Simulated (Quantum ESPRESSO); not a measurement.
# CO2 (invented, CdI2 type): band edges, effective masses and transport, part 2 of 7

How do electrons and holes move in CO2 (invented, CdI2 type)? Find the band edges, their curvature and the transport coefficients against doping.

Quantum ESPRESSO 7.5; DFT PBEsol, scalar-relativistic, plane waves, GBRV ultrasoft pseudopotentials.

So far, gap on the ground-state mesh (eV): step 2 (a first look on a coarse mesh) 4.61.

### 3. Relaxing the structure

Band edges move by tens of meV for each per cent of volume, so cell and ions are relaxed before anything is read from the bands.

The input, relax.in:

```
&CONTROL
  calculation   = 'vc-relax'
  prefix        = 'x'
  outdir        = './tmp'
  pseudo_dir    = './pseudo'
  tprnfor       = .true.
  tstress       = .true.
  forc_conv_thr = 2.0d-05
  etot_conv_thr = 1.0d-07
  nstep         = 40
/
&SYSTEM
  ibrav       = 0
  nat         = 3
  ntyp        = 2
  ecutwfc     = 45.0
  ecutrho     = 270.0
  occupations = 'fixed'
  nbnd        = 10
/
&ELECTRONS
  conv_thr         = 1.0d-11
  mixing_beta      = 0.7
  electron_maxstep = 100
/
&IONS
/
&CELL
  press_conv_thr = 0.1
/
ATOMIC_SPECIES
 C      12.0110  C.upf
 O      15.9990  O.upf
CELL_PARAMETERS angstrom
     2.262739861    0.000000000    0.000000000
    -1.131369930    1.959590201    0.000000000
     0.000000000    0.000000000    4.747520000
ATOMIC_POSITIONS crystal
 C      0.000000000   0.000000000   0.000000000
 O      0.333333333   0.666666667   0.194577000
 O      0.666666667   0.333333333   0.805423000
K_POINTS automatic
 12 12 4 0 0 0
```

Launch:

```sh
OMP_NUM_THREADS=1 mpirun -n 4 pw.x -nk 4 -in relax.in > relax.out
```

What it wrote:

```text
[banner, memory and clock lines left out]
Program PWSCF v.7.5

     Message from routine setup:
     using ibrav=0 with symmetry is DISCOURAGED, use correct ibrav instead

     G-vector sticks info

     bravais-lattice index     =            0
     lattice parameter (alat)  =       4.2760  a.u.
     unit-cell volume          =     142.0572 (a.u.)^3
     number of atoms/cell      =            3
     number of atomic types    =            2
     number of electrons       =        16.00
     number of Kohn-Sham states=           10
     kinetic-energy cutoff     =      45.0000  Ry
     charge density cutoff     =     270.0000  Ry
     scf convergence threshold =      1.0E-11
     mixing beta               =       0.7000
     number of iterations used =            8  plain     mixing
     energy convergence thresh.=      1.0E-07
     force convergence thresh. =      2.0E-05
     press convergence thresh. =      1.0E-01
     Exchange-correlation= SLA  PW   PSX  PSC
                           (   1   4  10   8   0   0   0)
     nstep                     =           40

     celldm(1)=   4.275959  celldm(2)=   0.000000  celldm(3)=   0.000000
     celldm(4)=   0.000000  celldm(5)=   0.000000  celldm(6)=   0.000000

     crystal axes: (cart. coord. in units of alat)
               a(1) = (   1.000000   0.000000   0.000000 )
               a(2) = (  -0.500000   0.866025   0.000000 )
               a(3) = (   0.000000   0.000000   2.098129 )

     reciprocal axes: (cart. coord. in units 2 pi/alat)
               b(1) = (  1.000000  0.577350 -0.000000 )
               b(2) = (  0.000000  1.154701  0.000000 )
               b(3) = (  0.000000 -0.000000  0.476615 )

     PseudoPot. # 1 for C  read from file:
     ./pseudo/C.upf
     Pseudo is Ultrasoft + core correction, Zval =  4.0
     Using radial grid of  721 points,  4 beta functions with:
                l(1) =   0
                l(2) =   0
                l(3) =   1
                l(4) =   1
     Q(r) pseudized with  8 coefficients,  rinner =    1.100   1.100   1.100

     PseudoPot. # 2 for O  read from file:
     ./pseudo/O.upf
     Pseudo is Ultrasoft + core correction, Zval =  6.0
     Using radial grid of  737 points,  5 beta functions with:
                l(1) =   0
                l(2) =   0
                l(3) =   1
                l(4) =   1
                l(5) =   2
     Q(r) pseudized with  8 coefficients,  rinner =    0.900   0.900   0.900
                                                       0.900   0.900

     atomic species   valence    mass     pseudopotential
     C                 4.00    12.01100     C ( 1.00)
     O                 6.00    15.99900     O ( 1.00)

     12 Sym. Ops., with inversion, found

   Cartesian axes

     site n.     atom                  positions (alat units)
         1        C      tau(   1) = (   0.0000000   0.0000000   0.0000000  )
         2        O      tau(   2) = (  -0.0000000   0.5773503   0.4082476  )
         3        O      tau(   3) = (   0.5000000   0.2886751   1.6898813  )

     number of k points=    69
                       cart. coord. in units 2pi/alat
        k(    1) = (   0.0000000   0.0000000   0.0000000), wk =   0.0034722
        k(    2) = (   0.0000000   0.0000000   0.1191538), wk =   0.0069444
        k(    3) = (   0.0000000   0.0000000  -0.2383076), wk =   0.0034722
        k(    4) = (   0.0000000   0.0962250   0.0000000), wk =   0.0208333
        k(    5) = (   0.0000000   0.0962250   0.1191538), wk =   0.0208333
        k(    6) = (   0.0000000   0.0962250  -0.2383076), wk =   0.0208333
        k(    7) = (   0.0000000   0.1924501   0.0000000), wk =   0.0208333
        k(    8) = (   0.0000000   0.1924501   0.1191538), wk =   0.0208333
        k(    9) = (   0.0000000   0.1924501  -0.2383076), wk =   0.0208333
        k(   10) = (   0.0000000   0.2886751   0.0000000), wk =   0.0208333
        k(   11) = (   0.0000000   0.2886751   0.1191538), wk =   0.0208333
        k(   12) = (   0.0000000   0.2886751  -0.2383076), wk =   0.0208333
        k(   13) = (   0.0000000   0.3849002   0.0000000), wk =   0.0208333
        k(   14) = (   0.0000000   0.3849002   0.1191538), wk =   0.0208333
        k(   15) = (   0.0000000   0.3849002  -0.2383076), wk =   0.0208333
        k(   16) = (   0.0000000   0.4811252   0.0000000), wk =   0.0208333
[...]
Dense  grid:    10691 G-vectors     FFT dimensions: (  24,  24,  48)

     Smooth grid:     5733 G-vectors     FFT dimensions: (  20,  20,  40)

     Check: negative core charge=   -0.000004

     Initial potential from superposition of free atoms

     starting charge      16.0000, renormalised to      16.0000
     Starting wfcs are   12 randomized atomic wfcs

     per-process dynamical memory:    16.3 Mb

     Self-consistent Calculation

     iteration #  1     ecut=    45.00 Ry     beta= 0.70
     Davidson diagonalization with overlap
     ethr =  1.00E-02,  avg # of iterations =  2.0

     total energy              =     -75.38731615 Ry
     estimated scf accuracy    <       0.34805390 Ry

     iteration #  2     ecut=    45.00 Ry     beta= 0.70
     Davidson diagonalization with overlap
     ethr =  2.18E-03,  avg # of iterations =  3.3

     total energy              =     -75.44350333 Ry
     estimated scf accuracy    <       0.70430628 Ry

     iteration #  3     ecut=    45.00 Ry     beta= 0.70
     Davidson diagonalization with overlap
     ethr =  2.18E-03,  avg # of iterations =  2.3

     total energy              =     -75.56093852 Ry
     estimated scf accuracy    <       0.00276801 Ry

     iteration #  4     ecut=    45.00 Ry     beta= 0.70
     Davidson diagonalization with overlap
     ethr =  1.73E-05,  avg # of iterations =  5.4

     total energy              =     -75.56397334 Ry
     estimated scf accuracy    <       0.00271594 Ry

     iteration #  5     ecut=    45.00 Ry     beta= 0.70
     Davidson diagonalization with overlap
     ethr =  1.70E-05,  avg # of iterations =  2.0

     total energy              =     -75.56425044 Ry
     estimated scf accuracy    <       0.00009895 Ry

     iteration #  6     ecut=    45.00 Ry     beta= 0.70
     Davidson diagonalization with overlap
     ethr =  6.18E-07,  avg # of iterations =  4.0

     total energy              =     -75.56429717 Ry
     estimated scf accuracy    <       0.00003373 Ry

     iteration #  7     ecut=    45.00 Ry     beta= 0.70
     Davidson diagonalization with overlap
     ethr =  2.11E-07,  avg # of iterations =  1.8

     total energy              =     -75.56430123 Ry
     estimated scf accuracy    <       0.00000093 Ry

[...]
atomic species   valence    mass     pseudopotential
     C                 4.00    12.01100     C ( 1.00)
     O                 6.00    15.99900     O ( 1.00)

     12 Sym. Ops., with inversion, found

   Cartesian axes

     site n.     atom                  positions (alat units)
         1        C      tau(   1) = (  -0.0000000   0.0000000  -0.0000000  )
         2        O      tau(   2) = (  -0.0000000   0.5991228   0.3869481  )
         3        O      tau(   3) = (   0.5188556   0.2995614   1.8685657  )

     number of k points=    69
                       cart. coord. in units 2pi/alat
[...]
k(   62) = (   0.0000000   0.4636408  -0.1108395), wk =   0.0208333
        k(   63) = (  -0.0803049   0.2318204  -0.1108395), wk =   0.0416667
        k(   64) = (  -0.0803049   0.3245485  -0.1108395), wk =   0.0416667
        k(   65) = (  -0.0803049   0.4172767  -0.1108395), wk =   0.0416667
        k(   66) = (  -0.0803049   0.5100049  -0.1108395), wk =   0.0416667
        k(   67) = (  -0.1606099   0.3709126  -0.1108395), wk =   0.0416667
        k(   68) = (  -0.1606099   0.4636408  -0.1108395), wk =   0.0416667
        k(   69) = (  -0.2409148   0.5100049  -0.1108395), wk =   0.0416667

     Dense  grid:    12357 G-vectors     FFT dimensions: (  24,  24,  54)

     Smooth grid:     6761 G-vectors     FFT dimensions: (  20,  20,  45)

     Check: negative core charge=   -0.000004

     Initial potential from superposition of free atoms

     starting charge      16.0000, renormalised to      16.0000
     Starting wfcs are   12 randomized atomic wfcs

     per-process dynamical memory:    21.9 Mb

     Self-consistent Calculation

[...]
total energy              =     -75.58322678 Ry
[...]
iteration #  7     ecut=    45.00 Ry     beta= 0.70
     Davidson diagonalization with overlap
     ethr =  2.01E-08,  avg # of iterations =  3.7

     total energy              =     -75.58323487 Ry
     estimated scf accuracy    <       0.00000046 Ry

     iteration #  8     ecut=    45.00 Ry     beta= 0.70
     Davidson diagonalization with overlap
     ethr =  2.85E-09,  avg # of iterations =  1.5

     total energy              =     -75.58323481 Ry
     estimated scf accuracy    <       0.00000019 Ry

     iteration #  9     ecut=    45.00 Ry     beta= 0.70
     Davidson diagonalization with overlap
     ethr =  1.19E-09,  avg # of iterations =  2.2

     total energy              =     -75.58323485 Ry
     estimated scf accuracy    <          6.5E-11 Ry

     iteration # 10     ecut=    45.00 Ry     beta= 0.70
     Davidson diagonalization with overlap
     ethr =  4.04E-13,  avg # of iterations =  5.9

     total energy              =     -75.58323485 Ry
     estimated scf accuracy    <          2.3E-10 Ry

     iteration # 11     ecut=    45.00 Ry     beta= 0.70
     Davidson diagonalization with overlap
     ethr =  4.04E-13,  avg # of iterations =  1.0

     total energy              =     -75.58323485 Ry
     estimated scf accuracy    <          1.8E-10 Ry

     iteration # 12     ecut=    45.00 Ry     beta= 0.70
     Davidson diagonalization with overlap
     ethr =  4.04E-13,  avg # of iterations =  2.9

     total energy              =     -75.58323485 Ry
     estimated scf accuracy    <          2.1E-12 Ry

     iteration # 13     ecut=    45.00 Ry     beta= 0.70
     Davidson diagonalization with overlap
     ethr =  1.00E-13,  avg # of iterations =  1.0

     total energy              =     -75.58323485 Ry
     estimated scf accuracy    <          6.5E-13 Ry

     iteration # 14     ecut=    45.00 Ry     beta= 0.70
     Davidson diagonalization with overlap
     ethr =  1.00E-13,  avg # of iterations =  1.0

     End of self-consistent calculation

[...]
k =-0.0000-0.0000-0.2217 (   848 PWs)   bands (ev):

[...]
k =-0.0000-0.5564 0.0000 (   844 PWs)   bands (ev):

[...]
k =-0.0000-0.5564 0.1108 (   828 PWs)   bands (ev):

[...]
k =-0.0000-0.5564-0.2217 (   852 PWs)   bands (ev):

[...]
k = 0.0803 0.5100 0.1108 (   835 PWs)   bands (ev):

[...]
k = 0.1606 0.2782 0.1108 (   839 PWs)   bands (ev):

[...]
k = 0.1606 0.3709 0.1108 (   837 PWs)   bands (ev):

[...]
k = 0.1606 0.4636 0.1108 (   837 PWs)   bands (ev):

[...]
k = 0.1606 0.5564 0.1108 (   834 PWs)   bands (ev):

[...]
k = 0.2409 0.4173 0.1108 (   839 PWs)   bands (ev):

[...]
k = 0.2409 0.5100 0.1108 (   831 PWs)   bands (ev):

[...]
k = 0.2409 0.5100-0.2217 (   834 PWs)   bands (ev):

[...]
k = 0.3212 0.5564-0.0000 (   825 PWs)   bands (ev):

[...]
k = 0.3212 0.5564 0.1108 (   846 PWs)   bands (ev):

[...]
k = 0.3212 0.5564-0.2217 (   840 PWs)   bands (ev):

[...]
k = 0.0000 0.0927-0.1108 (   843 PWs)   bands (ev):

[...]
k = 0.0000 0.1855-0.1108 (   837 PWs)   bands (ev):

[...]
k = 0.0000 0.2782-0.1108 (   835 PWs)   bands (ev):

[...]
k = 0.0000 0.3709-0.1108 (   839 PWs)   bands (ev):

[...]
k = 0.0000 0.4636-0.1108 (   840 PWs)   bands (ev):

   -15.9243 -12.8684  -6.4399  -3.7017  -0.7658   1.1862   4.0691   4.2810
     9.5731  13.0807

          k =-0.0803 0.2318-0.1108 (   837 PWs)   bands (ev):

   -18.7455 -13.5624  -2.2040  -1.2458  -0.1993   2.4808   3.8902   4.1391
    11.1109  12.5536

          k =-0.0803 0.3245-0.1108 (   837 PWs)   bands (ev):

   -17.7236 -13.0005  -4.2801  -2.0926  -0.4993   1.2558   3.8278   4.3224
    10.6058  13.2375

          k =-0.0803 0.4173-0.1108 (   838 PWs)   bands (ev):

   -16.4640 -12.7126  -5.9653  -3.1878  -0.9229   0.9782   3.7638   4.3634
    10.1573  13.5089

          k =-0.0803 0.5100-0.1108 (   835 PWs)   bands (ev):

   -15.2337 -13.0699  -6.6137  -4.1235  -1.3555   1.1966   3.8535   4.1883
     9.9038  13.4630

          k =-0.1606 0.3709-0.1108 (   837 PWs)   bands (ev):

   -16.7519 -12.6499  -5.1733  -3.5105  -0.8815   0.9242   2.9785   4.5415
    11.1675  13.4329

          k =-0.1606 0.4636-0.1108 (   837 PWs)   bands (ev):

   -15.4692 -12.7127  -6.4645  -3.8633  -1.7268   0.4938   3.2473   4.4558
    10.8930  14.0707

          k =-0.2409 0.5100-0.1108 (   831 PWs)   bands (ev):

   -14.3959 -12.9374  -7.1621  -3.5745  -2.3072  -0.8957   3.4680   4.3047
    11.4694  14.4715

     highest occupied, lowest unoccupied level (ev):     4.6545    9.4432

!    total energy              =     -75.58323485 Ry
     estimated scf accuracy    <          2.6E-16 Ry

     The total energy is the sum of the following terms:
     one-electron contribution =     -49.60985921 Ry
     hartree contribution      =      34.00330931 Ry
     xc contribution           =     -17.85511945 Ry
     ewald contribution        =     -42.12156550 Ry

     convergence has been achieved in  14 iterations

     Forces acting on atoms (cartesian axes, Ry/au):

     atom    1 type  1   force =     0.00000000    0.00000000    0.00000000
     atom    2 type  2   force =    -0.00000000   -0.00000000   -0.00011563
     atom    3 type  2   force =     0.00000000    0.00000000    0.00011563

     Total force =     0.000164     Total SCF correction =     0.000000

     Computing stress (Cartesian axis) and pressure

          total   stress  (Ry/bohr**3)                   (kbar)     P=       -0.58
  -0.00000573   0.00000000   0.00000000           -0.84        0.00        0.00
   0.00000000  -0.00000573   0.00000000            0.00       -0.84        0.00
  -0.00000000  -0.00000000  -0.00000033           -0.00       -0.00       -0.05

     XML data file, charge density, pseudopotentials, collected wavefunctions
```

The job ended after 28 s (4 MPI ranks of Arm Neoverse V1, shared host; peak memory 0.08 GiB; 1.9 min of CPU time).

Step by step:

| step | energy less that of the first step (eV) | largest force (eV/Å) | volume (Å³) |
| --- | --- | --- | --- |
| 1 | 0.0000 | 1.8724 | 21.05 |
| 2 | -0.1805 | 0.8841 | 22.56 |
| 3 | -0.2403 | 0.0562 | 22.30 |
| 4 | -0.2425 | 0.0041 | 22.06 |
| 5 | -0.2433 | 0.0921 | 22.19 |
| 6 | -0.2439 | 0.1009 | 22.28 |
| 7 | -0.2448 | 0.1045 | 22.40 |
| 8 | -0.2460 | 0.0990 | 22.56 |
| 9 | -0.2476 | 0.0837 | 22.78 |
| 10 | -0.2496 | 0.0549 | 23.10 |
| 11 | -0.2516 | 0.0080 | 23.56 |
| 12 | -0.2528 | 0.0566 | 24.25 |
| 13 | -0.2528 | 0.0047 | 24.30 |
| 14 | -0.2528 | 0.0023 | 24.35 |
| 15 | -0.2529 | 0.0004 | 24.37 |
| 16 | -0.2529 | 0.0000 | 24.37 |
| 17 | -0.2576 | 0.0030 | 24.37 |

```
conventional cell, symmetrised  before  after   change
                         a (Å)   2.263  2.348   +3.8 %
                         b (Å)   2.263  2.348   +3.8 %
                         c (Å)   4.748  5.104   +7.5 %
              volume (Å³/atom)    7.02   8.12  +15.8 %
```

The atoms that moved most (Å, as changes of fractional coordinates times the final cell):

| atom | dx | dy | dz | length |
| --- | --- | --- | --- | --- |
| O2 | 0.000 | 0.000 | -0.117 | 0.117 |
| O3 | 0.000 | 0.000 | 0.117 | 0.117 |

The relaxed structure:

```xyz
3
Lattice="2.3481 0.0000 0.0000 -1.1740 2.0335 0.0000 0.0000 0.0000 5.1036" Properties=species:S:1:pos:R:3 pbc="T T T"
C     0.0000    0.0000    0.0000
O     0.0000    1.3557    0.8756
O     1.1740    0.6778    4.2281
```

Numbers from this step:

| Property | Result |
| --- | --- |
| free energy | -1028.3623 eV |
| energy per atom | -342.7874 eV |
| volume per atom | 8.123 Å³ |
| pressure | -0.05767 GPa |
| gap on the ground-state mesh | 4.789 eV |

The relaxation ends with a largest force of 0.0030 eV/Å.

(Continued in part 3 of 7.)

[Launcher and loader lines and one remark on files are left out of these logs.]

[Logs are printed without paths, hosts, clocks, repeated set-up lines and the standing remarks that a program may print on its own settings, such as how far it seeks lower states.]

[Hosts, paths, dates, database ids (printed as entryN), source tags and the programs' standing remarks are cut or masked in the printed files.]
